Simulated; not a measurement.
Entries from a set of simulations; values are calculated unless marked as measured.

## How much does Sb in Ta(100), 2x2 scatter?

The cell holds 72 atoms: 71 Ta and 1 Sb. Cell: a = 6.605 Å, b = 6.605 Å, c = 29.723 Å, α = 90.0°, β = 90.0°, γ = 90.0°. It derives from Ta. Regions: lead, 40 atoms (40 Ta); scattering region, 32 atoms (31 Ta and 1 Sb). The structure is stacked along c, and the current runs across the ab planes.

| Item | Value |
| --- | --- |
| method | plane-wave DFT, PBE, PAW files; relaxation with the lead's layers held; PAW set soft_1 (and 2 further levels or steps) |
| program | unnamed code |
| settings of one run | cutoff 420 eV, 4×4×1 k-mesh, Fermi-Dirac occupations, smearing width 0.1 eV, face Ta(100), defect Sb, site substitutional, lateral cell 2x2, PAW set soft 1 |
| cost | 3 runs, 40 min in all on 4 threads of Arm Neoverse V1, shared host (the runs of this entry) |
| notes | The program’s warnings: slots ram shed and symmetry narrowed by constraints. Spin-orbit coupling is left out, which matters for Ta. |
| share of channels that pass, rigid | 0.632 |
| area resistance, rigid | 0.320 fΩ m² |
| resistivity per at.% from the area resistance, times 3/4, rigid | 5.82 µΩ cm |
| share of channels that pass, relaxed | 0.603 |
| area resistance, relaxed | 0.363 fΩ m² |
| resistivity per at.% from the area resistance, times 3/4, relaxed | 6.60 µΩ cm |

The plane of defects adds 0.36 fΩ m². Scaled to one atomic per cent that is 8.8 µΩ cm as it stands and 6.6 with the factor 3/4 for isotropic scattering on a spherical Fermi surface; with the reflection in place of the resistance taken as linear in the density it would be 4.0. These are rough estimates of the dilute value, not bounds. One Sb in each 2x2 cell reflects 40 % of the lead's channels.

[Hosts, paths, dates, database ids (printed as entryN), source tags and the programs' standing remarks are cut or masked in the printed files.]
